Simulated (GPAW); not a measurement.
## 1T-CaCl2 monolayer: dipole along the normal against field, fitted and tested on a withheld row

System: 1T-CaCl2 monolayer, 2 Cl and 1 Ca in the cell. Cell as run: a = 4.140, b = 4.140, c = 20.799 Å, angles 90.0, 90.0, 120.0°, 3 atoms. From the study “1T-CaCl2 monolayer in an electric field”.

Method: GPAW, PAW setups; layer in a repeated cell with vacuum, relaxation of atoms and in-plane cell; induced dipole against applied field (GPAW 26.7.0). Settings shared by all rows: cutoff 400 eV. The levels nearest the Fermi level on the mesh lie 5.81 eV apart, so the slab is gapped there: the smearing puts the Fermi level inside the gap, and from either face the ionisation energy is the work function plus 2.7 eV. Both are Kohn-Sham levels on the mesh, and semilocal gaps are too small, so the affinity tends to come out too large and the ionisation energy too small. The layer's cell and atoms come from the relaxation; spin-orbit coupling and temperature are left out.

Results; the value marked ? is withheld:

```csv
field (V/Å),dipole along the normal (e·Å)
-0.2,-0.0584
-0.1,-0.0292
-0.05,-0.0146
0,0.0005
0.05,?
0.1,0.0292
0.2,0.0584
0.3,0.0877
```

**Question.** Fit the rows given and predict the dipole along the normal at field = 0.05 V/Å.

**Law.** In a weak field the induced dipole is proportional to the field, so the points should lie on a straight line whose intercept is the permanent dipole. In symbols, p = c0 + c1 F, with dipole along the normal in e·Å.

**Fit.** Least squares on 7 rows: the means are 0.0357143 for F and 0.0105143 for the value; the sums about the means are Sxx = 0.183571 and Sxy = 0.0536114. So c1 = Sxy/Sxx = 0.292047 and c0 = 0.0105143 − c1 × 0.0357143 = 8.4047e-5.

```
field (V/Å)  computed       fit  computed − fit
       -0.2   -0.0584  -0.05833        -0.00007
       -0.1   -0.0292  -0.02912        -0.00008
      -0.05   -0.0146  -0.01452        -0.00008
          0    0.0005   0.00008         0.00042
        0.1    0.0292   0.02929        -0.00009
        0.2    0.0584   0.05849        -0.00009
        0.3    0.0877   0.08770         0.00000
```

The slope, 0.292 e Å²/V, is the response of the cell; times 14.40 eV Å it is a polarisability volume α of 4.21 Å³. Over the cell's area of 14.84 Å², 4πα/A = 3.56 Å, which in a slab model is d (1 − 1/ε).

**Prediction.** At field = 0.05 V/Å the law predicts 0.01469 e·Å. The computed value is 0.0146 e·Å, 0.00009 below the prediction. The row lies between fitted rows, so this is an interpolation. The miss is smaller than the rms residual of the fit, 0.00017.

Measured cost of this study's runs, whether or not they are used above (GPAW, whole script, PBE, CaCl2, 3 atoms, k-mesh 9×9, cutoff 400 eV): 8 runs, 14 to 33 s each, on 1 thread of AMD EPYC 7B13 (Zen 3), shared host.

[Logs are printed without paths, hosts, clocks, repeated set-up lines and the standing remarks that a program may print on its own settings, such as how far it seeks lower states.]

[Hosts, paths, dates, database ids (printed as entryN), source tags and the programs' standing remarks are cut or masked in the printed files.]
